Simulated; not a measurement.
# Simulated STM of Rh(100)-(3x1)-I, hollow site

Aim: Tersoff-Hamann images and vacuum spectra of Rh(100)-(3x1)-I, hollow site.

Main program and level: unnamed code; plane-wave DFT, LDA, built-in PAW, in the first sound run; inputs show where later runs differ.

### Step 1. The starting structure

The cell holds 13 atoms: 12 Rh and 1 I. Its edges and angles: a = 8.061 Å, b = 2.687 Å, c = 24.845 Å, α = 90.0°, β = 90.0°, γ = 90.0°. Vacuum lies along c.

### Step 2. Relaxation

The structure is relaxed first, because levels and dipoles at a surface follow the positions of the outer atoms.

input.yaml reads:

```yaml
crystal:
  lattice:
    - [8.0610173055, 0.0, 0.0]
    - [0.0, 2.6870057685, 0.0]
    - [0.0, 0.0, 24.8452142084]
  atoms:
    - { symbol: Rh, position: [0.16666667, 0.5, 0.3421182015] }
    - { symbol: Rh, position: [0.5, 0.5, 0.3421182015] }
    - { symbol: Rh, position: [0.83333333, 0.5, 0.3421182015] }
    - { symbol: Rh, position: [0.0, 0.0, 0.4185916818] }
    - { symbol: Rh, position: [0.33333333, 0.0, 0.4185916818] }
    - { symbol: Rh, position: [0.66666667, 0.0, 0.4185916818] }
    - { symbol: Rh, position: [0.16666667, 0.5, 0.4950651621] }
    - { symbol: Rh, position: [0.5, 0.5, 0.4950651621] }
    - { symbol: Rh, position: [0.83333333, 0.5, 0.4950651621] }
    - { symbol: Rh, position: [0.0, 0.0, 0.5715386424] }
    - { symbol: Rh, position: [0.33333333, 0.0, 0.5715386424] }
    - { symbol: Rh, position: [0.66666667, 0.0, 0.5715386424] }
    - { symbol: I, position: [0.1666666667, 0.5, 0.6578817985] }
kpoints:
  mp_grid: { grid: [4, 10, 1] }
hamiltonian:
  xc: lda
scf:
  occupations: { method: fermi_dirac, width: 0.1 }
  convergence: { dr2_threshold: 1.0e-08 }
efield:
  axis: 3
  dipole_correction: true
  ramp_position: 0.97
  ramp_width: 0.06
relax:
  f_tol: 0.015
  max_steps: 90
  constraints: [{ sites: [0, 1, 2, 3, 4, 5] }]
output:
  write_potential: true
  write_density: true
  volumetric_format: npy
```

Command:

```console
dft run input.yaml --threads 4 --pin off --max-ram 6144MiB --backend cpu --events-out ev --progress --plain --runs-dir out
```

Numbers of over 12 decimals in the logs are rounded to 6 here.

What it wrote:

```text
Engine: dft, aarch64-unknown-linux-gnu
Pseudopotentials: kind: paw
Pseudopotential: Rh, paw, valence charge 17, recommended cutoff 420 eV (normal), Rh.paw
Pseudopotential: I, paw, valence charge 17, recommended cutoff 420 eV (normal), I.paw
Functional definition: SPW92
  exchange = slater_x
  correlation = pw_c
Crystal: 13 atoms, lattice volume = 538.147 Å³
Basis set: ecut = 420 eV, 10605 PW (Γ)
Bands: 133, of which v1, the nominal top of the filled ones, is band 111 counted from 1 (110 counted from 0)
Symmetry: 4 space group operations
Space group: Pmm2 (ITA 25), of the structure as read, at distance tolerance 8.1e-5 Å
k-points: 18 of 40
Non-local potential: Rh, projectors of the file, l = 0: 3, l = 1: 2, l = 2: 2, l = 3: 1
Non-local potential: I, projectors of the file, l = 0: 2, l = 1: 2, l = 2: 2, l = 3: 2
PAW form: soft (Blöchl's): semilocal exchange-correlation on the pseudo side does not see the compensation charge
PAW frozen core: Rh, regenerated for the run's functional, and the local potential with it (the file was generated under x = pbe(κ = 0.804, μ = 0.219515), c = pbe(β = 0.066725))
PAW frozen core: I, regenerated for the run's functional, and the local potential with it (the file was generated under x = pbe(κ = 0.804, μ = 0.219515), c = pbe(β = 0.066725))
PAW one-centre angular grid: Rh, 590 points (default); XC on 64 Gauss nodes
PAW one-centre angular grid: I, 590 points (default); XC on 64 Gauss nodes
Initial density: superposition of atomic densities (neutral atoms: chi_scale 0, normalization atom), corrected by the library's trained network
Initial wavefunctions: pseudopotential atomic-orbital guess
Functional: x = slater, c = lda
SCF iter   1: F=—  HF=-82691.964237 eV  |F-HF|=—  |Δ(HF+E_count)|=         —  Δρ=1.17e-2  dr2=4.36e0  ethr=1.77e-3  p=0.190 e·Å  D=6.38e-2 V/Å  ΔV_dip=-1.59 eV  dr2_dipole=1.27e0  V_vac-E_F(+/−)=3.47/5.06 eV  ⟨swp⟩=8.3  Hψ=10952  notcnv=0  defer=33
efield: sawtooth ramp at fractional position 0.9700 (set: `efield.ramp_position`, or a place that a band, a saddle search or an elastic batch's reference lends), width 0.0600; the density the first Hamiltonian is built on has a dipole p = 0.190 e·Å; the dipole correction subtracts the counter field D = 6.38e-2 V/Å, which shifts the + side's vacuum level by -1.59 eV against the − side's; the planar-averaged density in the ramp window peaks in size at 1.7e-5 e/Å³
preconditioner: auto → LDOS  [metal: Δε(μ)=0.012 eV  Ē_g=5.630 eV  σ=0.100 eV  W_gap=0.03  n_scr=90 (ndim 8)  ℏωp=17.2 eV  f_vac=0.592  D(μ)=21.17/eV (n_scr^D=176)  β→1.0]
SCF iter   2: F=—  HF=-82691.826820 eV  |F-HF|=—  |Δ(HF+E_count)|=   1.37e-1  Δρ=6.80e-3  dr2=2.41e-1  ethr=1.77e-3  p=0.172 e·Å  D=5.79e-2 V/Å  ΔV_dip=-1.44 eV  dr2_dipole=9.04e-3  V_vac-E_F(+/−)=4.00/5.44 eV  ⟨swp⟩=2.1  Hψ=2994  notcnv=0  defer=60
SCF iter   3: F=—  HF=-82691.798393 eV  |F-HF|=—  |Δ(HF+E_count)|=   2.84e-2  Δρ=3.54e-3  dr2=5.66e-2  ethr=1.09e-4  p=0.159 e·Å  D=5.34e-2 V/Å  ΔV_dip=-1.33 eV  dr2_dipole=8.60e-5  V_vac-E_F(+/−)=4.07/5.39 eV  ⟨swp⟩=3.3  Hψ=5753  notcnv=0  defer=60
SCF iter   4: F=—  HF=-82691.785063 eV  |F-HF|=—  |Δ(HF+E_count)|=   1.33e-2  Δρ=5.47e-4  dr2=4.27e-3  ethr=2.56e-5  p=0.161 e·Å  D=5.41e-2 V/Å  ΔV_dip=-1.34 eV  dr2_dipole=1.08e-5  V_vac-E_F(+/−)=4.09/5.43 eV  ⟨swp⟩=2.8  Hψ=4761  notcnv=0  defer=60
SCF iter   5: F=—  HF=-82691.784725 eV  |F-HF|=—  |Δ(HF+E_count)|=   3.38e-4  Δρ=2.00e-4  dr2=5.37e-4  ethr=1.93e-6  p=0.161 e·Å  D=5.41e-2 V/Å  ΔV_dip=-1.35 eV  dr2_dipole=5.41e-7  V_vac-E_F(+/−)=4.10/5.45 eV  ⟨swp⟩=2.0  Hψ=3336  notcnv=0  defer=60
SCF iter   6: F=—  HF=-82691.784764 eV  |F-HF|=—  |Δ(HF+E_count)|=   3.85e-5  Δρ=8.40e-5  dr2=6.57e-5  ethr=2.43e-7  p=0.161 e·Å  D=5.41e-2 V/Å  ΔV_dip=-1.34 eV  dr2_dipole=9.60e-8  V_vac-E_F(+/−)=4.11/5.46 eV  ⟨swp⟩=2.2  Hψ=3530  notcnv=0  defer=60
SCF iter   7: F=—  HF=-82691.784759 eV  |F-HF|=—  |Δ(HF+E_count)|=   4.40e-6  Δρ=2.87e-5  dr2=7.18e-6  ethr=2.97e-8  p=0.161 e·Å  D=5.42e-2 V/Å  ΔV_dip=-1.35 eV  dr2_dipole=2.95e-9  V_vac-E_F(+/−)=4.12/5.46 eV  ⟨swp⟩=2.2  Hψ=3446  notcnv=0  defer=60
SCF iter   8: F=—  HF=-82691.785453 eV  |F-HF|=—  |Δ(HF+E_count)|=   6.94e-4  Δρ=1.08e-5  dr2=1.25e-6  ethr=3.25e-9  p=0.161 e·Å  D=5.42e-2 V/Å  ΔV_dip=-1.35 eV  dr2_dipole=1.52e-8  V_vac-E_F(+/−)=4.12/5.46 eV  ⟨swp⟩=2.3  Hψ=3589  notcnv=0  defer=60
SCF iter   9: F=—  HF=-82691.785456 eV  |F-HF|=—  |Δ(HF+E_count)|=   3.16e-6  Δρ=3.50e-6  dr2=1.92e-7  ethr=5.66e-10  p=0.161 e·Å  D=5.42e-2 V/Å  ΔV_dip=-1.35 eV  dr2_dipole=1.05e-8  V_vac-E_F(+/−)=4.12/5.46 eV  ⟨swp⟩=2.1  Hψ=3195  notcnv=0  defer=60
SCF iter  10: F=—  HF=-82691.785456 eV  |F-HF|=—  |Δ(HF+E_count)|=   2.61e-7  Δρ=1.20e-6  dr2=1.17e-8  ethr=8.67e-11  p=0.161 e·Å  D=5.42e-2 V/Å  ΔV_dip=-1.35 eV  dr2_dipole=3.49e-10  V_vac-E_F(+/−)=4.12/5.46 eV  ⟨swp⟩=2.1  Hψ=3264  notcnv=0  defer=60
SCF iter  11: F=-82691.785456 eV  HF=-82691.785456 eV  |F-HF|=6.05e-9  |Δ(HF+E_count)|=   9.14e-9  Δρ=3.88e-7  dr2=9.73e-10  ethr=4.52e-12  p=0.161 e·Å  D=5.42e-2 V/Å  ΔV_dip=-1.35 eV  dr2_dipole=6.25e-11  V_vac-E_F(+/−)=4.12/5.46 eV  ⟨swp⟩=9.3  Hψ=16031  notcnv=0
SCF 1 converged in 11 iterations: F = -82691.785456 eV  dr2 = 9.73e-10
  greatest PAW one-centre occupation: 1.000 electrons in one spin orbital (limit 2), on the I atom at site 12 (counted from 0), in its partial waves of l = 2
relax step   1: F+E_penalty+E_count = -82691.78545624 eV  Δ(F+E_penalty+E_count) = +0.000e0 eV  max|allowed force component| = 9.778e-1 eV/Å  Δτ_max = 0.0000 Å  (11 SCF iters, accepted)
Initial density: handed on by an earlier stage of this run
Initial wavefunctions: those handed on with the density
iter 1 solved again at ethr=1.70e-3 eV; its pass at ethr=3.10e-3 eV (dr2=3.76e0 eV) is discarded
SCF iter   1: F=—  HF=-82692.085116 eV  |F-HF|=—  |Δ(HF+E_count)|=         —  Δρ=1.06e-2  dr2=3.70e0  ethr=1.70e-3  p=0.161 e·Å  D=5.42e-2 V/Å  ΔV_dip=-1.35 eV  dr2_dipole=1.14e0  V_vac-E_F(+/−)=4.09/5.43 eV  ⟨swp⟩=1.0  Hψ=9349  notcnv=0  defer=52
efield: sawtooth ramp at fractional position 0.9700 (set: `efield.ramp_position`, or a place that a band, a saddle search or an elastic batch's reference lends), width 0.0600; the density the first Hamiltonian is built on has a dipole p = 0.161 e·Å; the dipole correction subtracts the counter field D = 5.42e-2 V/Å, which shifts the + side's vacuum level by -1.35 eV against the − side's; the planar-averaged density in the ramp window peaks in size at 1.3e-6 e/Å³
[...]
SCF iter  10: F=-82692.046412 eV  HF=-82692.046412 eV  |F-HF|=1.00e-9  |Δ(HF+E_count)|=   7.27e-8  Δρ=6.02e-7  dr2=5.72e-9  ethr=4.52e-12  p=0.177 e·Å  D=5.94e-2 V/Å  ΔV_dip=-1.48 eV  dr2_dipole=1.32e-10  V_vac-E_F(+/−)=3.98/5.45 eV  ⟨swp⟩=9.3  Hψ=16130  notcnv=0
SCF 3 converged in 10 iterations: F = -82692.046412 eV  dr2 = 5.72e-9
relax step   3: F+E_penalty+E_count = -82692.04641160 eV  Δ(F+E_penalty+E_count) = -3.964e-2 eV  max|allowed force component| = 1.387e-1 eV/Å  Δτ_max = 0.1680 Å  (10 SCF iters, accepted)
[...]
relax step   4: F+E_penalty+E_count = -82692.05033546 eV  Δ(F+E_penalty+E_count) = -3.924e-3 eV  max|allowed force component| = 3.840e-2 eV/Å  Δτ_max = 0.0136 Å  (8 SCF iters, accepted)
SCF iter   1: F=—  HF=-82692.050179 eV  |F-HF|=—  |Δ(HF+E_count)|=         —  Δρ=4.60e-4  dr2=2.55e-3  ethr=7.21e-6  p=0.176 e·Å  D=5.92e-2 V/Å  ΔV_dip=-1.47 eV  dr2_dipole=5.99e-4  V_vac-E_F(+/−)=3.98/5.45 eV  ⟨swp⟩=2.2  Hψ=4274  notcnv=0  defer=65
efield: sawtooth ramp at fractional position 0.9700 (set: `efield.ramp_position`, or a place that a band, a saddle search or an elastic batch's reference lends), width 0.0600; the density the first Hamiltonian is built on has a dipole p = 0.176 e·Å; the dipole correction subtracts the counter field D = 5.92e-2 V/Å, which shifts the + side's vacuum level by -1.47 eV against the − side's; the planar-averaged density in the ramp window peaks in size at 7.3e-6 e/Å³
preconditioner: auto → LDOS  [metal: Δε(μ)=0.006 eV  Ē_g=5.853 eV  σ=0.100 eV  W_gap=0.01  n_scr=90 (ndim 8)  ℏωp=17.2 eV  f_vac=0.601  D(μ)=20.86/eV (n_scr^D=160)  β→1.0]
SCF iter   2: F=—  HF=-82692.050057 eV  |F-HF|=—  |Δ(HF+E_count)|=   1.21e-4  Δρ=1.91e-4  dr2=2.28e-4  ethr=1.15e-6  p=0.176 e·Å  D=5.91e-2 V/Å  ΔV_dip=-1.47 eV  dr2_dipole=2.09e-5  V_vac-E_F(+/−)=3.98/5.45 eV  ⟨swp⟩=2.0  Hψ=3476  notcnv=0  defer=65
SCF iter   3: F=—  HF=-82692.050066 eV  |F-HF|=—  |Δ(HF+E_count)|=   9.27e-6  Δρ=1.39e-4  dr2=1.25e-4  ethr=1.03e-7  p=0.176 e·Å  D=5.92e-2 V/Å  ΔV_dip=-1.47 eV  dr2_dipole=5.94e-6  V_vac-E_F(+/−)=3.98/5.45 eV  ⟨swp⟩=3.0  Hψ=4960  notcnv=0  defer=65
SCF iter   4: F=—  HF=-82692.050034 eV  |F-HF|=—  |Δ(HF+E_count)|=   3.26e-5  Δρ=2.09e-5  dr2=6.25e-6  ethr=5.65e-8  p=0.176 e·Å  D=5.91e-2 V/Å  ΔV_dip=-1.47 eV  dr2_dipole=1.36e-7  V_vac-E_F(+/−)=3.98/5.45 eV  ⟨swp⟩=2.4  Hψ=3860  notcnv=0  defer=65
SCF iter   5: F=—  HF=-82692.050710 eV  |F-HF|=—  |Δ(HF+E_count)|=   6.76e-4  Δρ=9.32e-6  dr2=7.09e-7  ethr=2.83e-9  p=0.176 e·Å  D=5.92e-2 V/Å  ΔV_dip=-1.47 eV  dr2_dipole=1.99e-10  V_vac-E_F(+/−)=3.98/5.45 eV  ⟨swp⟩=2.7  Hψ=3926  notcnv=0  defer=65
SCF iter   6: F=—  HF=-82692.050711 eV  |F-HF|=—  |Δ(HF+E_count)|=   9.33e-7  Δρ=2.97e-6  dr2=9.50e-8  ethr=3.21e-10  p=0.176 e·Å  D=5.92e-2 V/Å  ΔV_dip=-1.47 eV  dr2_dipole=1.88e-9  V_vac-E_F(+/−)=3.98/5.45 eV  ⟨swp⟩=2.2  Hψ=3343  notcnv=0  defer=65
SCF iter   7: F=-82692.050711 eV  HF=-82692.050711 eV  |F-HF|=9.43e-9  |Δ(HF+E_count)|=   3.06e-8  Δρ=1.00e-6  dr2=5.75e-9  ethr=4.52e-12  p=0.176 e·Å  D=5.92e-2 V/Å  ΔV_dip=-1.47 eV  dr2_dipole=7.11e-11  V_vac-E_F(+/−)=3.98/5.45 eV  ⟨swp⟩=8.7  Hψ=18269  notcnv=0
SCF 5 converged in 7 iterations: F = -82692.050711 eV  dr2 = 5.75e-9
relax step   5: F+E_penalty+E_count = -82692.05071126 eV  Δ(F+E_penalty+E_count) = -3.758e-4 eV  max|allowed force component| = 7.658e-3 eV/Å  Δτ_max = 0.0076 Å  (7 SCF iters, accepted)
NSCF: frozen V_eff on 18 k-points
the search or the solves at the SCF's close seem to have found levels that the self-consistency loop had missed (the run counts 1). By its estimate they hold under 1e-12 electrons; where the run keeps them, the occupations were computed again with them
WARN: The output density's exchange-correlation potential varies sharply where the density is thin. Do not read a vacuum level from v_tot or v_xc, or from such a field of the output density. On a cell that repeats whose density bears no net charge and no dipole along the vacuum's axis use v_es (v_loc + v_h of the components); under efield.dipole_correction with no amplitude use v_es + v_field, which holds any externa [...]
SCF converged after 7 iterations
Free energy (F): -82692.050711 eV
Harris-Foulkes:  -82692.050711 eV  (|F-HF|=9.43e-9)
Internal energy: -82691.368229 eV  (E = F + TS)
E sigma→0 (E₀):  -82691.709470 eV
Entropy (-TS):   -0.682482 eV (-52.499 meV/atom)
Fermi energy:    4.374815 eV
Dipole field:    D = 0.059171 V/Å  (p = 0.175973 e·Å, saw-weighted, corrected)
Work function:   Φ+ = 3.9794 eV   Φ− = 5.4495 eV
Levels:          The Fermi level and band energies are counted from a zero that moves with the ramp; work functions are not
--- Per-component energies (eV) ---
  E_band       = -5090.613624
  E_kinetic    = 7075.472876
  E_local      = -400761.357900  (includes V_loc(G=0)·N_el)
  E_nonlocal   = 4251.220433
  E_hartree    = 195754.177727
  E_xc         = -2769.243614
  E_vxc        = -3459.414403  (∫ρ·V_xc dr)
  E_paw        = -46230.623927  (= ΣΔE_a)
  E_vpaw       = -3714.803234  (= ΣTr[D̂ρ^β])
  E_aug_tail   = 0.009043  (compensation charges beyond the density's cutoff)
  E_efield     = 0.005206  (sawtooth field / dipole correction)
  E_vefield    = 9.905527  (∫n·V_field dr)
  E_ewald      = 159980.720927
  E_core_change = 8.251001  (= ΣΔE_core)
  E_smearing   = -0.682482  (= −TS)
  E_closure    = -0.000000  (closes the sum)
  Σ components = -82692.050711   (vs F -82692.050711, Δ=0.00e0)
--- Forces (eV/Å), atoms counted from 1 ---
  atom   1  Rh     0.00000000     0.00000000     0.88853252
  atom   2  Rh    -0.01174321     0.00000000     0.96947110
  atom   3  Rh     0.01174321     0.00000000     0.96947110
  atom   4  Rh     0.01314641     0.00000000    -0.85652200
  atom   5  Rh    -0.01314641     0.00000000    -0.85652200
  atom   6  Rh     0.00000000     0.00000000    -1.10982090
  atom   7  Rh     0.00000000     0.00000000     0.00023309
  atom   8  Rh    -0.00765787     0.00000000    -0.00047348
  atom   9  Rh     0.00765787     0.00000000    -0.00047348
  atom  10  Rh    -0.00170066     0.00000000    -0.00259951
  atom  11  Rh     0.00170066     0.00000000    -0.00259951
  atom  12  Rh     0.00000000     0.00000000     0.00523897
  atom  13  I      0.00000000     0.00000000    -0.00389591
  max |Σ_I F_I| component: 4.00e-5 eV/Å
--- Band table (eV; the first three rows and the last of 18) ---
  k-point 0: bands = [... 107 lower, 4.0228, 4.0639, 4.1988, 4.2293, 4.3908, 4.4209, 4.4678, 4.4819, ... 18 higher]
  k-point 1: bands = [... 107 lower, 3.9291, 4.0498, 4.2066, 4.2803, 4.3335, 4.4004, 4.4590, 4.4744, ... 18 higher]
  k-point 2: bands = [... 107 lower, 3.7925, 4.0181, 4.1228, 4.2367, 4.2545, 4.3628, 4.3633, 4.4313, ... 18 higher]
  k-point 17: bands = [... 107 lower, 4.7526, 4.8018, 4.9071, 4.9306, 4.9316, 5.1980, 5.2414, 5.3616, ... 18 higher]
--- Relaxed structure (5 steps of the walk, 5 accepted, 0 SCFs on fresh bases) ---
  F+E_penalty+E_count = -82692.05071126 eV   max|allowed force component| = 7.658e-3 eV/Å
  atoms:
    - { symbol: Rh, position: [0.166667, 0.5, 0.342118] }
    - { symbol: Rh, position: [0.500000, 0.5, 0.342118] }
    - { symbol: Rh, position: [0.833333, 0.5, 0.342118] }
    - { symbol: Rh, position: [1.6666666615193186e-9, 0.0, 0.4185916818] }
    - { symbol: Rh, position: [0.333333, 0.0, 0.4185916818] }
    - { symbol: Rh, position: [0.666667, 0.0, 0.4185916818] }
    - { symbol: Rh, position: [0.166667, 0.5, 0.492934] }
    - { symbol: Rh, position: [0.499159, 0.5, 0.493114] }
    - { symbol: Rh, position: [0.834174, 0.5, 0.493114] }
    - { symbol: Rh, position: [-0.00805104, 0.0, 0.567323] }
    - { symbol: Rh, position: [0.341384, 0.0, 0.567323] }
    - { symbol: Rh, position: [0.666667, 0.0, 0.564662] }
    - { symbol: I, position: [0.166667, 0.5, 0.643468] }
```

It took 5.6 min on 4 threads of Arm Neoverse N1, shared host; peak memory 2.1 GiB.

Relaxation path:

| step | energy less that of the first step (eV) | largest force component (eV/Å) |
| --- | --- | --- |
| 1 | 0.0000 | 0.9778 |
| 2 | -0.2213 | 0.3874 |
| 3 | -0.2610 | 0.1387 |
| 4 | -0.2649 | 0.0384 |
| 5 | -0.2653 | 0.0077 |

The run keeps the 4 symmetry operations that it works with, so distortions that break them were not tested.

The atoms that moved most (Å):

| atom | dx | dy | dz | length |
| --- | --- | --- | --- | --- |
| I13 | 0.000 | 0.000 | -0.358 | 0.358 |
| Rh12 | 0.000 | 0.000 | -0.171 | 0.171 |
| Rh11 | 0.065 | 0.000 | -0.105 | 0.123 |
| Rh10 | -0.065 | 0.000 | -0.105 | 0.123 |
| Rh7 | 0.000 | 0.000 | -0.053 | 0.053 |
| Rh9 | 0.007 | 0.000 | -0.048 | 0.049 |
| Rh8 | -0.007 | 0.000 | -0.048 | 0.049 |

This step gave:

- energy at zero smearing: -82691.7095 eV
- work function, upper face: 3.979 eV
- work function, lower face: 5.449 eV
- dipole along the normal: 0.1760 e·Å
- step between the vacuum levels: -1.470 eV

The relaxation took 5 steps and lowered the energy by 0.27 eV; the largest force on the free atoms ends at 0.0077 eV/Å.

The work function of the upper face is 3.98 eV.

(Part 1 of 3 ends here.)

[Logs are printed without paths, hosts, clocks, repeated set-up lines and the standing remarks that a program may print on its own settings, such as how far it seeks lower states.]

[Hosts, paths, dates, database ids (printed as entryN), source tags and the programs' standing remarks are cut or masked in the printed files.]
